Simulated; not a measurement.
# Calculated records

## Simulated STM of 1T-CdBrI, 3 layers, AB

The cell holds 9 atoms: 3 I, 3 Cd and 3 Br. Cell: a = 4.128 Å, b = 4.128 Å, c = 34.141 Å, α = 90.0°, β = 90.0°, γ = 120.0°. Vacuum lies along c.

```xyz
9
Lattice="4.1277 0.0000 0.0000 -2.0639 3.5747 0.0000 0.0000 0.0000 34.1411" Properties=species:S:1:pos:R:3
I     2.0639    1.1916    8.5000
Cd    0.0000    0.0000   10.2787
Br    0.0000    2.3832   11.7998
I     0.0000    0.0000   15.0810
Cd    0.0000    2.3832   16.8556
Br    2.0639    1.1916   18.3803
I     2.0639    1.1916   22.3336
Cd    0.0000    0.0000   24.1119
Br    0.0000    2.3832   25.6411
```

```yaml
method: plane-wave DFT, PBE-D4, built-in PAW; Tersoff-Hamann images (and 3 further levels or steps)
program: unnamed code
settings_of_one_run: cutoff 420 eV, 18×18×1 k-mesh, Fermi-Dirac occupations, smearing width 0.05 eV, surface 1T-CdBrI, 3 layers, AB, biases (-1, -1.5, -2.5, 1, 1.5, 2.5) V, heights (3, 5) Å
cost: 6 runs, 13 min in all on 4 threads of Arm Neoverse V1, shared host (the runs of this entry)
notes: The program’s warnings: xc potential rough in thin density. Spin-orbit coupling is left out, which matters for the bands of elements this heavy.
ionisation_energy_upper_face: 6.48 eV
filled_states_sample_bias_minus_1p5_v_setpoint_the_mean_density_at_3_a: corrugation 0.39 Å, highest over Br
filled_states_sample_bias_minus_1p5_v_setpoint_the_mean_density_at_5_a: corrugation 0.11 Å, highest over Br
filled_states_sample_bias_minus_2p5_v_setpoint_the_mean_density_at_3_a: corrugation 0.69 Å, highest over Br
filled_states_sample_bias_minus_2p5_v_setpoint_the_mean_density_at_5_a: corrugation 0.25 Å, highest over Br
empty_states_sample_bias_plus_1_v_setpoint_the_mean_density_at_3_a: corrugation 0.23 Å, highest over Br
empty_states_sample_bias_plus_1_v_setpoint_the_mean_density_at_5_a: corrugation 0.042 Å, highest over Br
empty_states_sample_bias_plus_1p5_v_setpoint_the_mean_density_at_3_a: corrugation 0.25 Å, highest over Br
empty_states_sample_bias_plus_1p5_v_setpoint_the_mean_density_at_5_a: corrugation 0.055 Å, highest over Br
empty_states_sample_bias_plus_2p5_v_setpoint_the_mean_density_at_3_a: corrugation 0.29 Å, highest over Br
empty_states_sample_bias_plus_2p5_v_setpoint_the_mean_density_at_5_a: corrugation 0.076 Å, highest over Br
```

The bright spots lie over Br in the filled states and over Br in the empty states, with corrugations from 0.042 to 0.69 Å. Atoms moved by up to 2.1 Å in the relaxation, so the end structure is to be read from its coordinates and not from the name.

[Logs are printed without paths, hosts, clocks, repeated set-up lines and the standing remarks that a program may print on its own settings, such as how far it seeks lower states.]

[Hosts, paths, dates, database ids (printed as entryN), source tags and the programs' standing remarks are cut or masked in the printed files.]
